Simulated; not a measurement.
Entries from a set of simulations; values are calculated unless marked as measured.

### Molecular dynamics of twisted fluorographene monolayer on bilayer, 27.80° (156 atoms)

The cell holds 156 atoms: 78 C and 78 F. Its edges and angles: a = 9.374 Å, b = 9.374 Å, c = 31.440 Å, α = 90.0°, β = 90.0°, γ = 120.0°. It derives from CF (fluorographene). fluorographene (a = 2.6 A) under fluorographene (a = 2.6 A), monolayer on bilayer, commensurate cell of 13 unit cells a layer, twist 27.80 deg; facing atoms 2.85, 2.87 A apart; 16 A of vacuum; flat layers, displaced by a Gaussian of 0.01 A. Regions: layer 1, 52 atoms (26 C and 26 F); layer 2, 52 atoms (26 C and 26 F); layer 3, 52 atoms (26 C and 26 F). Vacuum lies along c.

- method: Kohn-Sham DFT, RPBE+D4, PAW (set soft_2), plane waves
- program: unnamed code
- settings of one run: cutoff 420 eV, 1×1×1 k-mesh, fixed occupations, threads 4, repeats 1×1×1
- cost: 3 runs, 39 min in all on 4 threads of Arm Neoverse V2, shared host (the runs of this entry)
- notes: One k-point samples the zone, so gaps and level spacings can miss the band edges. The program’s warnings: xc potential rough in thin density. The run spans 0.10 ps, too short for its means to be equilibrium values. Only the Γ point is sampled, in a cell whose shortest periodic width is 8 Å.
- mean temperature, second half: 320.7 K
- temperature swing, second half: 23.44 K
- free energy per atom: -530.9465 eV/atom
- r.m.s. force component: 1.013 eV/Å
- spacing of highest filled and lowest empty level: 2.578 eV
- potential in mid-vacuum, over the Fermi level: 7.396 eV
- wall time of the 3 DFT runs: 39 min

Over the second half of 100 fs the temperature averages 321 K with swings of 23 K r.m.s. The mean temperature of 321 K lies well off the 400 K of the input, so the thermostat hasn't yet brought the run to equilibrium.

[Hosts, paths, dates, database ids (printed as entryN), source tags and the programs' standing remarks are cut or masked in the printed files.]
